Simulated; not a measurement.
# 1T-PdS2 monolayer in a perpendicular field, part 2 of 2

What dipole does a perpendicular field induce in the 1T-PdS2 monolayer, and does the gap follow? A positive field points along +c.

Plane-wave DFT, PBE-D3(BJ), built-in PAW.

So far. Step 2 (Relaxation): The lattice constant a goes from 3.550 to 3.512 Å.

## 3. Single point, field 0

A sawtooth potential applies the field, turning back in the middle of the vacuum. With the dipole correction the typed value is the field outside the slab. The induced dipole is small, so the SCF threshold is tight.

The cell differs from the one that the last finished run ended in (c 35.378 → 20.516 Å).

The input, input.yaml:

```yaml
crystal:
  lattice:
    - [3.511953624, 0.0, 0.0]
    - [-1.755976812, 3.0414410553, 0.0]
    - [0.0, 0.0, 20.5157436761]
  atoms:
    - { symbol: S, position: [0.6666666667, 0.3333333333, 0.4386874852] }
    - { symbol: Pd, position: [0.0, 0.0, 0.5] }
    - { symbol: S, position: [0.3333333333, 0.6666666667, 0.5613125148] }
kpoints:
  mp_grid: { grid: [18, 18, 1] }
  band_path:
    path: [[0, 0, 0], [0.5, 0, 0], [0.33333333, 0.33333333, 0], [0, 0, 0]]
    npoints: 16
hamiltonian:
  xc: pbe
  dispersion: d3bj
scf:
  occupations: { method: fermi_dirac, width: 0.02585 }
  convergence: { dr2_threshold: 1.0e-10 }
efield:
  axis: 3
  dipole_correction: true
  ramp_position: 0.97
  ramp_width: 0.06
  amplitude: 0
output:
  dos: { projected: true, e_range: [-6, 5] }
  write_potential: true
  write_density: true
  volumetric_format: npy
  elf: true
```

Launch:

```bash
$ dft run input.yaml --threads 2 --pin off --max-ram 3072MiB --backend cpu --events-out ev --progress --plain --runs-dir out
```

Numbers of over 12 decimals in the logs are rounded to 6 here.

Output:

```text
[...]
Crystal: 3 atoms, lattice volume = 219.137 Å³
Basis set: ecut = 420 eV, 4275 PW (Γ)
Bands: 19, of which v1, the nominal top of the filled ones, is band 15 counted from 1 (14 counted from 0)
Symmetry: 6 space group operations
k-points: 37 of 324 (time reversal used)
[...]
SCF iter   1: F=—  HF=-8778.291848 eV  |F-HF|=—  |Δ(HF+E_count)|=         —  Δρ=1.54e-3  dr2=4.06e-3  ethr=1.77e-3  p=0.000 e·Å  D=4.21e-14 V/Å  ΔV_dip=-0.00 eV  dr2_dipole=1.18e-9  V_vac-E_F(+/−)=5.73/5.73 eV  ⟨swp⟩=9.4  Hψ=4746  notcnv=0
efield: sawtooth ramp at fractional position 0.9700 (set: `efield.ramp_position`, or a place that a band, a saddle search or an elastic batch's reference lends), width 0.0600; the density the first Hamiltonian is built on has a dipole p = 0.000 e·Å; the dipole correction subtracts the counter field D = 4.21e-14 V/Å, which shifts the + side's vacuum level by -0.00 eV against the − side's; the planar-averaged density in the ramp window peaks in size at 3.5e-6 e/Å³
[...]
SCF iter   2: F=—  HF=-8778.292979 eV  |F-HF|=—  |Δ(HF+E_count)|=   1.13e-3  Δρ=1.21e-3  dr2=6.83e-3  ethr=1.35e-5  p=0.000 e·Å  D=2.21e-5 V/Å  ΔV_dip=-0.00 eV  dr2_dipole=1.01e-7  V_vac-E_F(+/−)=5.75/5.75 eV  ⟨swp⟩=2.8  Hψ=1818  notcnv=0
[...]
SCF iter  12: F=-8778.292247 eV  HF=-8778.292247 eV  |F-HF|=7.28e-12  |Δ(HF+E_count)|=  7.82e-11  Δρ=5.55e-8  dr2=1.14e-11  ethr=1.00e-12  p=-0.000 e·Å  D=-7.55e-8 V/Å  ΔV_dip=0.00 eV  dr2_dipole=4.01e-13  V_vac-E_F(+/−)=5.67/5.67 eV  ⟨swp⟩=2.4  Hψ=2163  notcnv=0
SCF 1 converged in 12 iterations: F = -8778.292247 eV  dr2 = 1.14e-11
[...]
NSCF: frozen V_eff on 49 k-points
efield: sawtooth ramp at fractional position 0.9700 (kept from the solve that this one continues, or follows in the run), width 0.0600; the density the first Hamiltonian is built on has a dipole p = -0.000 e·Å; the dipole correction subtracts the counter field D = -7.55e-8 V/Å, which shifts the + side's vacuum level by +0.00 eV against the − side's; the planar-averaged density in the ramp window peaks in size at 1.9e-6 e/Å³
WARN: The output density's exchange-correlation potential varies sharply where the density is thin. Do not read a vacuum level from v_tot or v_xc, or from such a field of the output density. On a cell that repeats whose density bears no net charge and no dipole along the vacuum's axis use v_es (v_loc + v_h of the components); under efield.dipole_correction with no amplitude use v_es + v_field, which holds any externa [...]
SCF converged after 12 iterations
Free energy (F): -8778.292247 eV
[...]
Internal energy: -8778.292247 eV  (E = F + TS)
E sigma→0 (E₀):  -8778.292247 eV
Fermi energy:    -1.808360 eV
Dipole field:    D = 0.000001 V/Å  (p = 0.000001 e·Å, saw-weighted, corrected)
Work function:   Φ+ = 5.6677 eV   Φ− = 5.6678 eV
Levels:          The Fermi level and band energies are counted from a zero that moves with the ramp; work functions are not
[...]
--- Band table (eV; the first three rows and the last of 37) ---
  k-point 0: bands = [... 11 lower, -3.4464, -3.0737, -2.4295, -2.4295, 0.1471, 0.1471, 3.1573, 3.4440]
  k-point 1: bands = [... 11 lower, -3.5218, -3.0163, -2.4769, -2.4303, -0.0299, 0.1044, 3.2293, 3.5004]
  k-point 2: bands = [... 11 lower, -3.7328, -2.8681, -2.5845, -2.4482, -0.4596, -0.0004, 3.4243, 3.6497]
  k-point 36: bands = [... 11 lower, -5.0503, -4.6015, -3.5024, -3.5024, -0.8839, -0.8839, 5.2742, 6.5099]
```

Wall time 8.9 s (2 threads of Intel Xeon Platinum 8488C (Sapphire Rapids), shared host); peak memory 0.55 GiB; 17 s of CPU time.

Numbers from this step:

| Property | Result |
| --- | --- |
| gap on the k-mesh | 1.221 eV |
| dipole along the normal | 8.95e-7 e·Å |
| gap along the path | 1.227 eV |
| smallest direct gap along the path | 1.454 eV |
| ionisation energy, upper face | 6.289 eV |
| electron affinity, upper face | 5.062 eV |
| gap, the smaller of path and mesh | 1.221 eV |

Running mean over a fixed 2.7 Å (it still follows the layers) of the planar mean; the ramp of the sawtooth is left out. Table of electron's electrostatic potential energy less the Fermi level by z:

```
z (Å)  electron's electrostatic potential energy less the Fermi level (eV)
 2.85                                                                 5.67
 3.28                                                                 5.67
 3.70                                                                 5.67
 3.99                                                                 5.67
 4.42                                                                 5.67
 4.84                                                                 5.67
 5.27                                                                 5.66
 5.70                                                                 5.65
 5.98                                                                 5.64
 6.41                                                                 5.56
 6.84                                                                 5.26
 7.27                                                                 4.22
 7.69                                                                 2.48
 8.12                                                                0.509
 8.41                                                               -0.910
 8.83                                                                -3.34
 9.26                                                                -5.82
 9.69                                                                -7.54
10.12                                                                -8.18
10.40                                                                -8.18
10.83                                                                -7.54
11.26                                                                -5.82
11.68                                                                -3.34
12.11                                                               -0.910
12.39                                                                0.509
12.82                                                                 2.48
13.25                                                                 4.22
13.68                                                                 5.26
14.10                                                                 5.56
14.53                                                                 5.64
14.82                                                                 5.65
15.24                                                                 5.66
15.67                                                                 5.67
16.10                                                                 5.67
16.53                                                                 5.67
16.81                                                                 5.67
17.24                                                                 5.67
17.67                                                                 5.67
```

The density of states has structure finer than the step of the table below, so its rows give means over 0.25 eV, whole bins alone (the curve runs from -6 to 2.6 eV). Peaks (eV: height): -5.810: 22.6, -5.500: 18.8, -4.260: 7.10, -2.800: 7.68, -2.000: 6.65, 0.840: 6.69, 1.330: 7.63.

Density of states against energy, zero at the Fermi level of the run, which the smearing sets inside the gap; means over each step:

```
energy (eV)  density of states (states/eV a cell)
      -5.75                                  6.87
      -5.50                                  7.89
      -5.25                                 0.972
      -5.00                                  2.27
      -4.75                                  3.17
      -4.50                                  3.53
      -4.25                                  5.45
      -4.00                                  2.76
      -3.75                                  3.41
      -3.50                                 0.870
      -3.25                                  1.02
      -3.00                                  2.53
      -2.75                                  5.37
      -2.50                                  2.63
      -2.25                                  1.39
      -2.00                                  4.12
      -1.75                                  3.07
      -1.50                                  2.98
      -1.25                                  2.89
      -1.00                                  3.33
      -0.75                                  3.08
      -0.50                                 0.170
      -0.25                                     0
       0.00                                     0
       0.25                                     0
       0.50                                0.0383
       0.75                                  3.57
       1.00                                  2.52
       1.25                                  4.24
       1.50                                  4.00
       1.75                                  1.52
       2.00                                 0.153
       2.25                                     0
```

Projected DOS per atom over height of the atomic layer and energy from the Fermi level. Layers: S Pd S from below.

Values in states/eV, 22 rows by 3 columns, each cell a mean:
```
0.00 0.00 0.00
0.06 0.04 0.06
0.91 0.63 0.91
1.41 1.10 1.41
1.15 0.97 1.15
0.06 0.06 0.06
0.00 0.00 0.00
0.00 0.00 0.00
1.13 0.23 1.13
1.28 0.60 1.28
1.00 0.83 1.00
1.40 1.06 1.40
0.50 0.55 0.50
1.01 2.22 1.01
0.23 1.60 0.23
0.12 0.60 0.12
0.36 2.51 0.36
1.05 2.67 1.05
0.84 1.66 0.84
0.55 0.89 0.55
0.95 3.26 0.95
1.01 2.58 1.01
```
Columns: height of the atomic layer (Å) from 9 to 11.5; rows upwards: energy from the Fermi level (eV) from -5.96 to 2.59.

The electronic bands at the labelled points (eV, zero at the Fermi level of the run, which the smearing sets inside the gap):

```
  point  band 12  band 13  band 14  band 15  band 16  band 17  band 18  band 19
      Γ    -1.64    -1.27    -0.62    -0.62     1.96     1.96     4.97     5.25
halfway    -2.53    -1.31    -0.99    -0.93     0.61     1.61     5.89     6.17
      M    -3.08    -2.34    -2.31    -1.99     1.49     1.73     5.60     6.35
halfway    -3.04    -2.98    -1.84    -1.64     1.06     1.35     6.41     7.36
      K    -3.24    -2.79    -1.69    -1.69     0.92     0.92     7.08     8.32
halfway    -2.67    -1.51    -1.41    -0.74     0.94     1.03     6.33     6.37
      Γ    -1.64    -1.27    -0.62    -0.62     1.96     1.96     4.97     5.25
```

Electrostatic potential energy in the ca plane at fractional y = 0.000, with atoms of Pd within 0.2 Å of it. With pseudopotentials it is smooth inside the atoms' cores, unlike the true potential.

Values in eV, 5 rows by 16 columns, each cell a mean:
```
  4   4   4   4   4   4   3  -2 -31 -21   2   4   4   4   4   4
  4   4   4   4   4   4   2  -2  -6  -4   0   3   4   4   4   4
  4   4   4   4   4   4   2  -4  -1  -2  -2   3   4   4   4   4
  4   4   4   4   4   4   3  -1 -13  -7   1   3   4   4   4   4
  4   4   4   4   4   4   3  -3 -34 -24   2   4   4   4   4   4
```
Columns run along c (16.0 Å, from fractional 0.08 to 0.86 of the cell; values clipped at the 3rd and 97th percentile), rows up along a (3.5 Å). Atoms in or near the plane, at fractional coordinates: Pd at (0.50, 0.00).

Valence density in the ca plane at fractional y = 0.000, with atoms of Pd within 0.2 Å of it. It is the smooth field of the valence electrons, not physical close to the nuclei.

Ten steps, logarithmic in the rise over the least value, from '0' (0 e/Å³) to '9' (13 e/Å³), each cell a mean:
```
00000000000000000000137998521000000000000000
00000000000000000001124775321000000000000000
00000000000000000011223333222100000000000000
00000000000000000012222222222110000000000000
00000000000000000012332212232210000000000000
00000000000000000012222222222100000000000000
00000000000000000001223454321100000000000000
00000000000000000001136887421000000000000000
00000000000000000000148999621000000000000000
```
Columns run along c (16.0 Å, from fractional 0.08 to 0.86 of the cell), rows up along a (3.5 Å). Atoms in or near the plane, at fractional coordinates: Pd at (0.50, 0.00).

ELF in the ca plane at fractional y = 0.000, with atoms of Pd within 0.2 Å of it. It is the smooth field of the valence electrons, not physical close to the nuclei.

Ten even steps from '0' (0.00) to '9' (0.73), each cell a mean:
```
00000000000000000001247657521000000000000000
00000000000000000012334665333210000000000000
00000000000000001357763333577642100000000000
00000000000000014689985224799975200000000000
00000000000000024799996224899985310000000000
00000000000000012578874223688863100000000000
00000000000000000234543443355421000000000000
00000000000000000001235676422100000000000000
00000000000000000001247547621000000000000000
```
Columns run along c (16.0 Å, from fractional 0.08 to 0.86 of the cell), rows up along a (3.5 Å). Atoms in or near the plane, at fractional coordinates: Pd at (0.50, 0.00).

The gap is 1.22 eV, with the valence edge 6.29 eV and the conduction edge 5.06 eV under the upper vacuum level.

## 4. Atoms held, field 0.1 V/Å

Edit input.yaml of step 3 so:

```diff
@@ -25,5 +25,4 @@
   ramp_width: 0.06
-  amplitude: 0
+  amplitude: 0.1
 output:
-  dos: { projected: true, e_range: [-6, 5] }
   write_potential: true
@@ -31,2 +30 @@
   volumetric_format: npy
-  elf: true
```

Output:

```text
[...]
Crystal: 3 atoms, lattice volume = 219.137 Å³
Basis set: ecut = 420 eV, 4275 PW (Γ)
Bands: 19, of which v1, the nominal top of the filled ones, is band 15 counted from 1 (14 counted from 0)
Symmetry: 6 space group operations
k-points: 37 of 324 (time reversal used)
[...]
--- Band table (eV; the first three rows and the last of 37) ---
  k-point 0: bands = [... 11 lower, -3.4473, -3.0738, -2.4300, -2.4300, 0.1467, 0.1467, 3.0352, 3.5211]
  k-point 1: bands = [... 11 lower, -3.5225, -3.0167, -2.4773, -2.4307, -0.0304, 0.1039, 3.0989, 3.5887]
  k-point 2: bands = [... 11 lower, -3.7334, -2.8687, -2.5848, -2.4486, -0.4601, -0.0009, 3.2738, 3.7635]
  k-point 36: bands = [... 11 lower, -5.0507, -4.6019, -3.5063, -3.4995, -0.8858, -0.8830, 5.2727, 6.4843]
[key lines of the parts left out:]
SCF converged after 14 iterations
Free energy (F): -8778.293590 eV
Fermi energy:    -1.808834 eV
Dipole field:    D = 0.022172 V/Å  (p = 0.026851 e·Å, saw-weighted, corrected)
```

The job ended after 11 s (2 threads; peak memory 0.53 GiB; 21 s of CPU time).

The dipole is 0.0269 e·Å, and the gap 1.221 eV.

## 5. Atoms held, field -0.1 V/Å

Edit input.yaml of step 4 so:

```diff
@@ -25,3 +25,3 @@
   ramp_width: 0.06
-  amplitude: 0.1
+  amplitude: -0.1
 output:
```

Output:

```text
[...]
Crystal: 3 atoms, lattice volume = 219.137 Å³
Basis set: ecut = 420 eV, 4275 PW (Γ)
Bands: 19, of which v1, the nominal top of the filled ones, is band 15 counted from 1 (14 counted from 0)
Symmetry: 6 space group operations
k-points: 37 of 324 (time reversal used)
[...]
--- Band table (eV; the first three rows and the last of 37) ---
  k-point 0: bands = [... 11 lower, -3.4473, -3.0738, -2.4300, -2.4300, 0.1467, 0.1467, 3.0352, 3.5211]
  k-point 1: bands = [... 11 lower, -3.5225, -3.0167, -2.4773, -2.4307, -0.0304, 0.1039, 3.0989, 3.5887]
  k-point 2: bands = [... 11 lower, -3.7334, -2.8687, -2.5848, -2.4486, -0.4601, -0.0009, 3.2738, 3.7635]
  k-point 36: bands = [... 11 lower, -5.0507, -4.6019, -3.5063, -3.4995, -0.8858, -0.8830, 5.2727, 6.4843]
[key lines of the parts left out:]
SCF converged after 15 iterations
Free energy (F): -8778.293590 eV
Fermi energy:    -1.808834 eV
Dipole field:    D = -0.022169 V/Å  (p = -0.026847 e·Å, saw-weighted, corrected)
```

It took 14 s on 2 threads; peak memory 0.53 GiB; 27 s of CPU time.

The dipole is -0.0268 e·Å, and the gap 1.221 eV.

## 6. Response, atoms held

This step: plane-wave DFT, PBE-D3(BJ), built-in PAW; response to a field along the normal, atoms held.

The dipoles give the slope, and the difference of two potentials shows where the field is screened.

This step gave:

```yaml
equivalent_conductor_thickness_p_eps_0ae: 4.548 Å
distance_between_the_outer_atoms: 2.516 Å
```

The dipole of the cell by applied field:

```
applied field (V/Å)  dipole of the cell (e·Å)
            -0.1000                   -0.0268
             0.0000                    8.9e-7
             0.1000                    0.0269
```

Local field over the applied field, running mean. From the potentials at -0.1 and 0.1 V/Å; running mean over 2.5 Å. Local field over applied field against z:

| z (Å) | local field over applied field |
| --- | --- |
| 4.13 | 1.000 |
| 4.42 | 0.999 |
| 4.84 | 0.998 |
| 5.13 | 0.995 |
| 5.41 | 0.992 |
| 5.84 | 0.979 |
| 6.13 | 0.963 |
| 6.41 | 0.936 |
| 6.84 | 0.865 |
| 7.12 | 0.794 |
| 7.41 | 0.707 |
| 7.84 | 0.560 |
| 8.12 | 0.457 |
| 8.41 | 0.355 |
| 8.83 | 0.215 |
| 9.12 | 0.139 |
| 9.40 | 0.0825 |
| 9.83 | 0.0324 |
| 10.12 | 0.0186 |
| 10.40 | 0.0186 |
| 10.69 | 0.0324 |
| 11.11 | 0.0825 |
| 11.40 | 0.139 |
| 11.68 | 0.215 |
| 12.11 | 0.355 |
| 12.39 | 0.457 |
| 12.68 | 0.560 |
| 13.11 | 0.707 |
| 13.39 | 0.794 |
| 13.68 | 0.865 |
| 14.10 | 0.936 |
| 14.39 | 0.963 |
| 14.67 | 0.979 |
| 15.10 | 0.992 |
| 15.39 | 0.995 |
| 15.67 | 0.998 |
| 16.10 | 0.999 |
| 16.38 | 1.000 |

Electrons, planar mean, per unit field. Table of induced electron density by z:

z (Å), induced electron density (e/Å³ per V/Å) and a bar from the least value:
```
     4.13    0.00000 ###############
     4.42    0.00000 ###############
     4.84    0.00001 ###############
     5.13    0.00002 ###############
     5.41    0.00004 ###############
     5.84    0.00009 ###############
     6.13    0.00017 ################
     6.41    0.00031 ################
     6.84    0.00071 ##################
     7.12    0.00120 ####################
     7.41    0.00192 #######################
     7.84    0.00321 #############################
     8.12    0.00349 ##############################
     8.41    0.00271 ###########################
     8.83    0.00125 ####################
     9.12    0.00112 ####################
     9.40    0.00069 ##################
     9.83   -0.00015 ##############
    10.12    0.00014 ################
    10.40   -0.00014 ##############
    10.69    0.00015 ################
    11.11   -0.00069 ############
    11.40   -0.00112 ##########
    11.68   -0.00125 ##########
    12.11   -0.00271 ###
    12.39   -0.00349 
    12.68   -0.00321 #
    13.11   -0.00192 #######
    13.39   -0.00120 ##########
    13.68   -0.00071 ############
    14.10   -0.00031 ##############
    14.39   -0.00017 ##############
    14.67   -0.00009 ###############
    15.10   -0.00004 ###############
    15.39   -0.00002 ###############
    15.67   -0.00001 ###############
    16.10    0.00000 ###############
    16.38    0.00000 ###############
```

The smaller of the gaps on the path and on the k-mesh, counted as 0 under 0.03 eV. The gap stays at 1.22 eV for applied field from -0.1 to 0.1 V/Å.

By hand: between -0.1 and 0.1 V/Å the dipole changes by 0.05370 e·Å, a slope of 0.2685 e·Å²/V. A perfect conductor of thickness t has p = ε₀AEt, so t = 180.95 × 0.2685 / 10.681 = 4.55 Å (e/ε₀ = 180.95 V·Å, A in Å²).

The induced dipole is that of a conductor 4.55 Å thick.

## 7. Results

```json
{"gap without field": "1.22 eV", "ionisation energy, upper face": "6.29 eV", "electron affinity, upper face": "5.06 eV", "equivalent conductor thickness, atoms held": "4.55 Å"}
```

The induced dipole equals that of a perfect conductor 4.55 Å thick, while the outer atoms lie 2.52 Å apart; an out-of-plane ε follows only once a thickness t is chosen, by 1 − 1/ε = 4.55 Å / t. The gap stays within 0.01 eV of 1.22 eV over the fields run, up to 0.1 V/Å in size. Semilocal functionals give gaps that are too small, and excitons are not included. Spin-orbit coupling is left out, which matters for the bands of elements this heavy.

[Logs are printed without paths, hosts, clocks, repeated set-up lines and the standing remarks that a program may print on its own settings, such as how far it seeks lower states.]

[Hosts, paths, dates, database ids (printed as entryN), source tags and the programs' standing remarks are cut or masked in the printed files.]

[Maps of the electrostatic potential energy from the program leave out the sawtooth potential of an applied field or a dipole correction, so their vacuum need not be flat; planar profiles and work functions include it.]

[The density of states shown here was stored with 400 of the rows of the run's finer table, so its peaks can read low, often by over a quarter, or be missed, and its means over a window can be off by a tenth or more.]
